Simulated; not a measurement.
**What other settings do to the phonons of BeC2 (built on the sites of a database entry of BaC2)**

Which inputs matter for the phonons of BeC2 (built on the sites of a database entry of BaC2), and which break the run?

Main program and level: unnamed code; DFT PBE+D4, scalar-relativistic, plane waves, PAW.

The structure was built from a prototype and need not be the compound's stable phase.

## Step 1: The structure

The structure is tetragonal, space group I4/mmm (No. 139). The conventional cell has a = 3.659 Å, b = 3.659 Å, c = 4.640 Å, α = 90.00°, β = 90.00°, γ = 90.00°. Nearest to Be lie 2 C at 1.70 Å. Nearest to C lie 1 C at 1.25 Å and 1 Be at 1.70 Å. Farther neighbours are not listed.

## Step 2: Zone-centre response

The cell comes from relaxations at this level that are not shown. The zone centre comes first: it holds the modes that light can see, as far as symmetry allows. The response to a homogeneous field gives the Born charges and the dielectric tensor, and its change with displacement the Raman tensors.

The input, input.yaml:

```yaml
crystal:
  lattice:
    - [-1.8293136088, 1.8293136088, 2.3198747691]
    - [1.8293136088, -1.8293136088, 2.3198747691]
    - [1.8293136088, 1.8293136088, -2.3198747691]
  atoms:
    - { symbol: Be, position: [0.0, 0.0, 0.0] }
    - { symbol: C, position: [0.634445879, 0.634445879, 0.0] }
    - { symbol: C, position: [0.365554121, 0.365554121, 0.0] }
kpoints:
  mp_grid: { grid: [12, 12, 12] }
hamiltonian:
  xc: pbe
  dispersion: d4
scf:
  occupations: { method: fixed }
output:
  eigenvalues: true
phonons:
  method: dfpt
  dielectric: true
  rigid_motions: translations
  raman: true
```

Run with:

```bash
$ dft run input.yaml --threads 4 --pin off --max-ram 7168MiB --backend cpu --events-out ev --progress --plain --runs-dir out
```

Numbers of over 12 decimals in the logs are rounded to 6 here.

What it wrote:

```text
Engine: dft, aarch64-unknown-linux-gnu
Pseudopotentials: kind: paw
Pseudopotential: Be, paw, valence charge 2, recommended cutoff 420 eV (normal), Be.paw
Pseudopotential: C, paw, valence charge 4, recommended cutoff 420 eV (normal), C.paw
Functional definition: PBE
  parameter kappa = 0.804
  parameter beta = 0.066725
  exchange = pbe_x(kappa = kappa, mu = beta*pi^2/3)
  correlation = pbe_c(beta = beta)
Crystal: 3 atoms, lattice volume = 31.053 Å³
Basis set: ecut = 420 eV, 603 PW (Γ), exchange–correlation on 48×48×48 points (8 copies of the dense FFT grid, shifted against one another)
Bands: 9, of which v1, the nominal top of the filled ones, is band 5 counted from 1 (4 counted from 0)
Symmetry: 16 space group operations
k-points: 476 of 1728 (irreducible under 2 space group operations, time reversal used)
Non-local potential: Be, projectors of the file, l = 0: 2, l = 1: 2, l = 2: 1
Non-local potential: C, projectors of the file, l = 0: 2, l = 1: 2, l = 2: 1
PAW form: soft (Blöchl's): semilocal exchange-correlation on the pseudo side does not see the compensation charge
PAW one-centre angular grid: Be, 110 points (default); XC on 64 Gauss nodes
PAW one-centre angular grid: C, 110 points (default); XC on 64 Gauss nodes
Initial density: superposition of atomic densities (neutral atoms: chi_scale 0, normalization atom), corrected by the library's trained network
Initial wavefunctions: pseudopotential atomic-orbital guess
Functional: x = pbe(κ = 0.804, μ = 0.219515), c = pbe(β = 0.066725)
SCF iter   1: F=—  HF=-592.702696 eV  |F-HF|=—  |Δ(HF+E_count)|=         —  Δρ=4.75e-3  dr2=5.43e-3  ethr=1.77e-3  ⟨swp⟩=5.1  Hψ=27626  notcnv=0  defer=883
preconditioner: auto → none  [insulator: Δε(μ)=2.397 eV  Ē_g=11.911 eV  n_scr=8 (ndim 8)  ℏωp=21.1 eV  f_vac=0.000  ε∞_Penn≈4.1]
SCF iter   2: F=—  HF=-592.704208 eV  |F-HF|=—  |Δ(HF+E_count)|=   1.51e-3  Δρ=2.13e-3  dr2=1.09e-3  ethr=5.43e-5  ⟨swp⟩=2.5  Hψ=10422  notcnv=0  defer=952
SCF iter   3: F=—  HF=-592.705035 eV  |F-HF|=—  |Δ(HF+E_count)|=   8.28e-4  Δρ=4.13e-4  dr2=7.00e-5  ethr=1.09e-5  ⟨swp⟩=2.0  Hψ=7140  notcnv=0  defer=952
SCF iter   4: F=—  HF=-592.705021 eV  |F-HF|=—  |Δ(HF+E_count)|=   1.45e-5  Δρ=1.17e-4  dr2=2.87e-6  ethr=7.00e-7  ⟨swp⟩=2.2  Hψ=6314  notcnv=0  defer=200
SCF iter   5: F=—  HF=-592.705025 eV  |F-HF|=—  |Δ(HF+E_count)|=   4.14e-6  Δρ=2.48e-5  dr2=1.65e-7  ethr=2.87e-8  ⟨swp⟩=2.1  Hψ=6471  notcnv=0
SCF iter   6: F=—  HF=-592.705025 eV  |F-HF|=—  |Δ(HF+E_count)|=   2.86e-8  Δρ=4.41e-6  dr2=3.31e-9  ethr=1.65e-9  ⟨swp⟩=2.6  Hψ=6555  notcnv=0
SCF iter   7: F=-592.705025 eV  HF=-592.705025 eV  |F-HF|=1.73e-11  |Δ(HF+E_count)|=   2.41e-9  Δρ=4.58e-7  dr2=4.01e-11  ethr=1.00e-12  ⟨swp⟩=6.0  Hψ=28237  notcnv=0
SCF 1 converged in 7 iterations: F = -592.705025 eV  dr2 = 4.01e-11
  greatest PAW one-centre occupation: 0.714 electrons in one spin orbital (limit 2), on the C atom at site 2 (counted from 0), in its partial waves of l = 0
NSCF: frozen V_eff on 2 k-points
DFPT response loops at Γ: preconditioner auto → none (the input reference at scf.mixing.eps_inf says where Resta's filter doesn't serve); β = 0.50; Broyden in place of MSR1
── the response to a field inside a basis, on 12×12×12 k-points: an SCF that follows is theirs, and a resumed run solves both again ──
Bands: 6, of which v1, the nominal top of the filled ones, is band 5 counted from 1 (4 counted from 0)
k-points: 159
Initial density: handed on by an earlier stage of this run
Initial wavefunctions: pseudopotential atomic-orbital guess (no wavefunctions were taken with the density)
Eigensolver: Dense (159 Hₖ)
SCF iter   1: F=—  HF=-592.708305 eV  |F-HF|=—  |Δ(HF+E_count)|=         —  Δρ=3.60e-4  dr2=5.94e-6  ethr=1.00e-1
preconditioner: auto → none  [insulator: Δε(μ)=2.523 eV  Ē_g=9.223 eV  n_scr=8 (ndim 8)  ℏωp=21.1 eV  f_vac=0.000  ε∞_Penn≈6.2]
SCF iter   2: F=—  HF=-592.708313 eV  |F-HF|=—  |Δ(HF+E_count)|=   8.22e-6  Δρ=1.78e-4  dr2=1.34e-6  ethr=5.94e-8
SCF iter   3: F=—  HF=-592.708317 eV  |F-HF|=—  |Δ(HF+E_count)|=   3.12e-6  Δρ=3.19e-5  dr2=1.57e-7  ethr=1.34e-8
SCF iter   4: F=—  HF=-592.708317 eV  |F-HF|=—  |Δ(HF+E_count)|=   2.84e-8  Δρ=3.29e-6  dr2=9.50e-10  ethr=1.57e-9
SCF iter   5: F=-592.708317 eV  HF=-592.708317 eV  |F-HF|=5.34e-12  |Δ(HF+E_count)|=   1.06e-9  Δρ=2.13e-7  dr2=4.63e-12  ethr=9.50e-12
SCF 1 converged in 5 iterations: F = -592.708317 eV  dr2 = 4.63e-12
  greatest PAW one-centre occupation: 0.714 electrons in one spin orbital (limit 2), on the C atom at site 1 (counted from 0), in its partial waves of l = 0
DFPT response loops at Γ: mixed as the last ones told, above
DFPT response loops at Γ: mixed as the last ones told, above
SCF converged after 7 iterations
Free energy (F): -592.705025 eV
Harris-Foulkes:  -592.705025 eV  (|F-HF|=1.73e-11)
Internal energy: -592.705025 eV  (E = F + TS)
E sigma→0 (E₀):  -592.705025 eV
Fermi energy:    3.686588 eV
--- Per-component energies (eV) ---
  E_band       = -14.956102
  E_kinetic    = 192.411354
  E_local      = -271.399664  (includes V_loc(G=0)·N_el)
  E_nonlocal   = 61.797769
  E_hartree    = 76.226350
  E_xc         = -113.182091
  E_vxc        = -136.077531  (∫ρ·V_xc dr)
  E_paw        = -257.557568  (= ΣΔE_a)
  E_vpaw       = -14.140741  (= ΣTr[D̂ρ^β])
  E_aug_tail   = 0.000012  (compensation charges beyond the density's cutoff)
  E_ewald      = -280.452863
  E_disp       = -0.548324  (pairwise vdW)
  E_smearing   = -0.000000  (= −TS)
  E_closure    = 0.000000  (closes the sum)
  Σ components = -592.705025   (vs F -592.705025, Δ=0.00e0)
--- Band table (eV; the first three rows and the last of 476) ---
  k-point 0: bands = ["-10.2407", "-0.6377", "0.0997", "3.6866", "3.6866", "7.9178", "7.9178", "11.5871", "11.5871"]
  k-point 1: bands = ["-10.1728", "-0.7238", "-0.0527", "3.6021", "3.6576", "7.7553", "8.2368", "11.0447", "11.4223"]
  k-point 2: bands = ["-9.9794", "-0.9297", "-0.4260", "3.2120", "3.5749", "7.3526", "9.0869", "10.5359", "11.1047"]
  k-point 475: bands = ["-8.6446", "-3.5067", "0.5489", "0.5489", "1.3456", "10.5809", "10.9175", "12.1189", "12.1189"]
--- Phonons (Γ-DFPT): 4 representative perturbations + reference, on 476 of 1728 k-points (Σ response iterations 12) ---
  k mesh reduced under 2 symmetry operations, with k and −k counted as one. Each operation leaves every solved perturbation unchanged. A smaller set is not considered because the run solves the response to a homogeneous field
  ASR residual: 3.653e-4 → 0.000e0 eV/Å²; symmetrization residual: 4.174e-7 eV/Å²
  pairwise dispersion correction: d4 (s6 = 1.0, s8 = 0.95948085, s9 = 1.0, a1 = 0.38574991, a2_bohr = 4.80688534), with the weights of each atom's references fixed at the reference crystal's, and the forces and stress that the weights' published response gives there kept as a pressure on the atom's counted neighbours (hamiltonian.dispersion)
  ASR residual per site (eV/Å²): 1.06e-4 3.65e-4 3.65e-4
  Γ frequencies (cm⁻¹): -389.60 -389.60 0.00 0.00 0.00 429.43 429.43 1098.11 1979.44
  ε∞ (high-frequency dielectric tensor):
        5.822034     0.000000     0.000000
        0.000000     5.822034    -0.000000
        0.000000    -0.000000     7.271701
  softest optical mode at Γ: -389.60 cm⁻¹; the repairs (sum rule, projections) moved no ω² at Γ by more than (2.90 cm⁻¹)²
  Born effective charges Z* (e; rows j = field, columns β = displacement):
    site 0:
         2.67095    0.00000    0.00000
        -0.00000    2.67095   -0.00000
        -0.00000   -0.00000    1.91133
    site 1:
        -1.33548   -0.00000    0.00000
        -0.00000   -1.33548   -0.00000
         0.00000   -0.00000   -0.95566
    site 2:
        -1.33548    0.00000   -0.00000
         0.00000   -1.33548    0.00000
        -0.00000    0.00000   -0.95566
  Z* charge neutrality: 5.938e-3 e pre-enforcement
  solved inside a basis spanned on kpoints, on 12×12×12 k-points transformed towards the longest dipole: ε∞ is read to err by 3.4e-2, Z* by 1.9e-2 e (field_mesh: kpoints solves on kpoints); Z* is corrected for what the basis lacks
  Raman tensors (in the event stream and the table raman_tensors.tsv): an entry may err by 1.8e0 Å², one of the second-order susceptibility by 1.6e-19 pm/V (basis, points and sum rule); their sum over the sites missed zero by 3.553e-15 Å² ahead of its enforcement
  optical modes at Γ without the LO–TO term, one row a degenerate level:
      ω (cm⁻¹)  modes    IR ((D/Å)²/amu)  static Raman (Å⁴/amu)  depolarisation
       -389.60      2            50.2283                 0.0000               —
        429.43      2             0.0000               914.2702           0.750
       1098.11      1            12.8605                 0.0000               —
       1979.44      1             0.0000             15516.7661           0.037
  optical modes at Γ + LO–TO along q̂ = [1.0000, 0.0000, 0.0000]:
      ω (cm⁻¹)  modes    IR ((D/Å)²/amu)  static Raman (Å⁴/amu)  depolarisation
       -389.60      1            25.1142                 0.0000               —
        380.12      1            25.1142                 0.0000               —
        429.43      2             0.0000               914.2702           0.750
       1098.11      1            12.8605                 0.0000               —
       1979.44      1             0.0000             15516.7661           0.037
  optical modes at Γ + LO–TO along q̂ = [0.0000, 1.0000, 0.0000]:
      ω (cm⁻¹)  modes    IR ((D/Å)²/amu)  static Raman (Å⁴/amu)  depolarisation
       -389.60      1            25.1142                 0.0000               —
        380.12      1            25.1142                 0.0000               —
        429.43      2             0.0000               914.2702           0.750
       1098.11      1            12.8605                 0.0000               —
       1979.44      1             0.0000             15516.7661           0.037
  optical modes at Γ + LO–TO along q̂ = [0.0000, 0.0000, 1.0000]:
      ω (cm⁻¹)  modes    IR ((D/Å)²/amu)  static Raman (Å⁴/amu)  depolarisation
       -389.60      2            50.2283                 0.0000               —
        429.43      2             0.0000               914.2702           0.750
       1152.09      1            12.8605                 0.0000               —
       1979.44      1             0.0000             15516.7661           0.037
```

Wall time 67 s (4 threads of Arm Neoverse V1, shared host); peak memory 0.87 GiB.

This step gave:

| Item | Value |
| --- | --- |
| gap on the k-mesh | 2.400 eV |
| volume per atom | 10.35 Å³ |
| sum-rule residual before enforcement | 3.65e-4 eV/Å² |
| miss of the charge sum rule | 0.005938 e |
| estimated error of the dielectric tensor | 0.03373 |
| estimated error of the Born charges | 0.01943 e |
| point group | 4/mmm |
| highest optical mode at the zone centre (no LO-TO term) | 1979 cm⁻¹ |
| lowest optical zone-centre mode | -389.6 cm⁻¹ |
| mean high-frequency dielectric constant | 6.305 |
| largest Born charge (third of the trace) | 2.418 e |
| top of the zone-centre spectrum with the field | 1979 cm⁻¹ |

Without the LO-TO term. Patterns of degenerate modes are one choice out of their space. The modes at Γ (shares of kinetic energy by element, %) (negative means imaginary):

```
mode  frequency (cm⁻¹)  symmetry  Be %  C %
   1            -389.6        Eu    73   27
   2            -389.6        Eu    73   27
   3               0.0  acoustic    27   73
   4               0.0  acoustic    27   73
   5               0.0  acoustic    27   73
   6             429.4        Eg     0  100
   7             429.4        Eg     0  100
   8            1098.1       A2u    73   27
   9            1979.4       A1g     0  100
```

Displacements in mode 1 (-389.6 cm⁻¹), the largest set to 1:
```
Be1  0.00  1.00  0.00
C2   0.00 -0.38  0.00
C3   0.00 -0.38  0.00
```

Displacements in mode 7 (429.4 cm⁻¹), the largest set to 1:
```
Be1  0.00  0.00  0.00
C2  -0.03  1.00  0.00
C3   0.03 -1.00  0.00
```

Before it was imposed, the acoustic sum rule was missed by 3.7e-4 eV/Å² and the charge sum rule by 0.0059 e. Small misses are needed for a sound result but don't prove that mesh and cutoff are converged. The lowest optical mode is imaginary, 389.6i cm⁻¹, so the energy falls along it.

## Step 3: Phonons on a q mesh

Stability and thermal properties need the whole zone. Linear response on a 4×4×4 q mesh gives force constants as far as a supercell of that size would, and the tensors from the zone-centre run are typed in so that the long-range dipole term is interpolated apart.

input.yaml, the sections that differ from step 2:

```yaml
phonons:
  method: dfpt
  qmesh: [4, 4, 4]
  temperatures: { t_max: 1000, t_step: 50 }
  qpath:
    path:
      - [[0.0, 0.0, 0.0], [0.0, 0.0, 0.5], [0.25, 0.25, 0.25], [0.0, 0.5, 0.0], [0.0, 0.0, 0.0], [0.5, 0.5, -0.5], [0.40544876, 0.59455124, -0.40544876]]
      - [[-0.40544876, 0.40544876, 0.40544876], [0.0, 0.0, 0.0]]
      - [[0.0, 0.0, 0.5], [-0.31089752, 0.31089752, 0.5]]
      - [[0.5, 0.5, -0.31089752], [0.5, 0.5, -0.5]]
    npoints: 10
  non_analytic_term:
    high_frequency_dielectric_tensor: [[5.822, 0.0, 0.0], [0.0, 5.822, 0.0], [0.0, 0.0, 7.2717]]
    born_effective_charges:
      - { species: Be, tensor: [[2.671, 0.0, 0.0], [0.0, 2.671, 0.0], [0.0, 0.0, 1.9113]] }
      - { species: C, tensor: [[-1.3355, 0.0, 0.0], [0.0, -1.3355, 0.0], [0.0, 0.0, -0.9557]] }
      - { species: C, tensor: [[-1.3355, 0.0, 0.0], [0.0, -1.3355, 0.0], [0.0, 0.0, -0.9557]] }
    source: "zone-centre run at this cell"
# crystal, kpoints, hamiltonian, scf, output: as in step 2
```

What it wrote:

```text
Warning: phonons: the dynamical matrix that this run interpolates holds no multipole term above the dipole-dipole one, and a site of this crystal is no centre of inversion, so its interpolated transverse optical and acoustic branches and sound speeds can stay off near Gamma, and the density of states and the thermodynamics with them. What a run solves at a wave vector of phonons.qpoints, Gamma apart, where the deck admits one, is free of this, and under fd what a larger phonons.supercell samples
[...]
Crystal: 3 atoms, lattice volume = 31.053 Å³
Basis set: ecut = 420 eV, 603 PW (Γ), exchange–correlation on 48×48×48 points (8 copies of the dense FFT grid, shifted against one another)
Bands: 9, of which v1, the nominal top of the filled ones, is band 5 counted from 1 (4 counted from 0)
Symmetry: 16 space group operations
k-points: 163 of 1728
[...]
SCF iter   1: F=—  HF=-592.702699 eV  |F-HF|=—  |Δ(HF+E_count)|=         —  Δρ=4.75e-3  dr2=5.43e-3  ethr=1.77e-3  ⟨swp⟩=5.0  Hψ=9433  notcnv=0  defer=300
[...]
SCF iter   8: F=-592.705025 eV  HF=-592.705025 eV  |F-HF|=2.27e-13  |Δ(HF+E_count)|=  1.46e-11  Δρ=7.71e-8  dr2=1.04e-12  ethr=1.00e-12  ⟨swp⟩=6.8  Hψ=7723  notcnv=0
SCF 1 converged in 8 iterations: F = -592.705025 eV  dr2 = 1.04e-12
[...]
NSCF: frozen V_eff on 163 k-points
[...]
DFPT response loops at q = (0, 0, 0) (fractional): preconditioner auto → none (the input reference at scf.mixing.eps_inf says where Resta's filter doesn't serve); β = 0.50; Broyden in place of MSR1
[...]
SCF converged after 8 iterations
Free energy (F): -592.705025 eV
[...]
Internal energy: -592.705025 eV  (E = F + TS)
E sigma→0 (E₀):  -592.705025 eV
Fermi energy:    3.686590 eV
[...]
--- Band table (eV; the first three rows and the last of 163) ---
[...]
--- Phonons (Γ-DFPT): 4 representative perturbations + reference (Σ response iterations 12) ---
  ASR residual: 5.630e-5 → 0.000e0 eV/Å²; symmetrization residual: 3.056e-7 eV/Å²
[...]
ASR residual per site (eV/Å²): 3.78e-5 5.63e-5 5.63e-5
  Γ frequencies (cm⁻¹): -389.60 -389.60 0.00 0.00 0.00 429.43 429.43 1098.11 1979.44
--- Phonons (arbitrary-q DFPT): 13 irreducible q on the 4×4×4 mesh ---
  q = [0.0000, 0.0000, 0.0000] (star 1, of the zone-centre solve; hermiticity 6.52e-9, symmetrization 1.21e-15): -389.60 -389.60 -0.00 0.00 0.00 429.43 429.43 1098.11 1979.44
  q = [0.0000, 0.0000, 0.2500] (star 4, 4 solved perturbations in 2892 linear systems a pass and spin channel, the states on 936 of 1728 k-point pairs; hermiticity 6.03e-7, symmetrization 2.50e-7): -394.77 -70.48 95.99 110.25 367.42 393.84 435.51 1096.17 1988.90
[...]
q = [0.0000, 0.2500, 0.0000] (star 8, 6 solved perturbations on 936 of 1728 k-point pairs; hermiticity 1.46e-8, symmetrization 2.15e-10): -312.38 103.86 126.07 173.75 371.77 420.03 433.05 1044.80 2001.41
[...]
sum rule: each row above includes the acoustic sum rule's correction from the zone centre's row sums; it moved no ω² by more than (1.13 cm⁻¹)²
  mesh force constants: q→R imaginary residual 8.83e-19; ASR residual 5.630e-5 → 0.000e0 eV/Å²; symmetrization residual 1.421e-14 eV/Å²
  interpolated dispersion: 95 rows × 9 modes
  density of states and harmonic sums: on the 24×24×24 q-mesh, interpolated from the force constants of a 4×4×4 supercell (with the dipole–dipole term of supplied tensors)
  largest difference from the sums on the solved wave vectors: F 6.92e-3 eV, S 7.80e-6 and C_V 2.60e-6 eV/K
  zero-point energy: 0.293885 eV/cell   skipped modes (ω ≤ 0): 1895, of them read as no rigid motion or as one in doubt: 1892 (1.787e0 modes/cell left out, lowest -406.40 cm⁻¹)   left out of the sums: 1.99e-1 of the cell's modes: C_V's classical limit lies that fraction below 3 k_B per atom; for a crystal, a wire or a layer, F and S can be off by more, and a phonons.interpolated_qmesh denser along its periods is the remedy for the sampling
```

Elapsed: 3.7 min, on 4 threads; peak memory 1.4 GiB.

Numbers from this step:

- sum-rule residual before enforcement: 5.63e-5 eV/Å²
- lowest frequency on the path: -406.4 cm⁻¹
- highest frequency on the path or at a solved wavevector: 2026 cm⁻¹
- lowest mode on the q mesh (acoustic modes at Γ apart): -406.4 cm⁻¹

Frequencies (cm⁻¹) solved at each irreducible wavevector; negative means imaginary. Frequencies by wavevector, by row:

```
q in reciprocal lattice units  star  mode 1  mode 2  mode 3  mode 4  mode 5  mode 6  mode 7  mode 8  mode 9
                        0 0 0     1  -389.6  -389.6       0       0       0   429.4   429.4    1098    1979
                     0 0 0.25     4  -394.8   -70.5      96   110.2   367.4   393.8   435.5    1096    1989
                     0 0 -0.5     2  -406.4  -283.2   134.2   137.7   367.4   399.8   442.2    1093    1997
                     0 0.25 0     8  -312.4   103.9   126.1   173.8   371.8     420   433.1    1045    2001
                  0 0.25 0.25    16    -303  -214.5     157   313.6   392.8   412.6     436    1022    2010
                     0 -0.5 0     4  -261.8     147   209.4   226.6   410.3   422.3   610.8   913.1    2020
                  0 -0.5 0.25     8  -335.8  -165.3   215.2   222.4   414.2   429.7   609.2   904.6    2021
               0.25 0.25 0.25     2  -341.9  -341.9   225.5   225.5   436.9   436.9   606.8   892.7    2022
              0.25 0.25 -0.25     2  -338.5  -338.5   204.8   204.8   421.7   421.7   608.6   902.9    2023
               0.25 -0.5 -0.5     8  -284.4  -213.2   288.2   300.6   401.9     402   423.6    1013    2019
              0.25 -0.25 0.25     4  -242.6   137.9     156   239.4   354.4     399   401.6    1094    1999
              0.25 -0.25 -0.5     4  -285.9  -142.7     177   243.6   373.7   380.2   407.2    1092    2007
               -0.5 -0.5 -0.5     1  -298.9  -298.9     196   356.4   356.4   380.3   380.3    1089    2016
```

Symmetry leaves 13 wavevectors to solve. The lowest mode among them, the acoustic zeros apart, lies at q = (0, 0, -0.5) and is imaginary, 406.4i cm⁻¹, so the energy falls along it.

(Part 1 of 2 ends here.)

[Logs are printed without paths, hosts, clocks, repeated set-up lines and the standing remarks that a program may print on its own settings, such as how far it seeks lower states.]

[Hosts, paths, dates, database ids (printed as entryN), source tags and the programs' standing remarks are cut or masked in the printed files.]
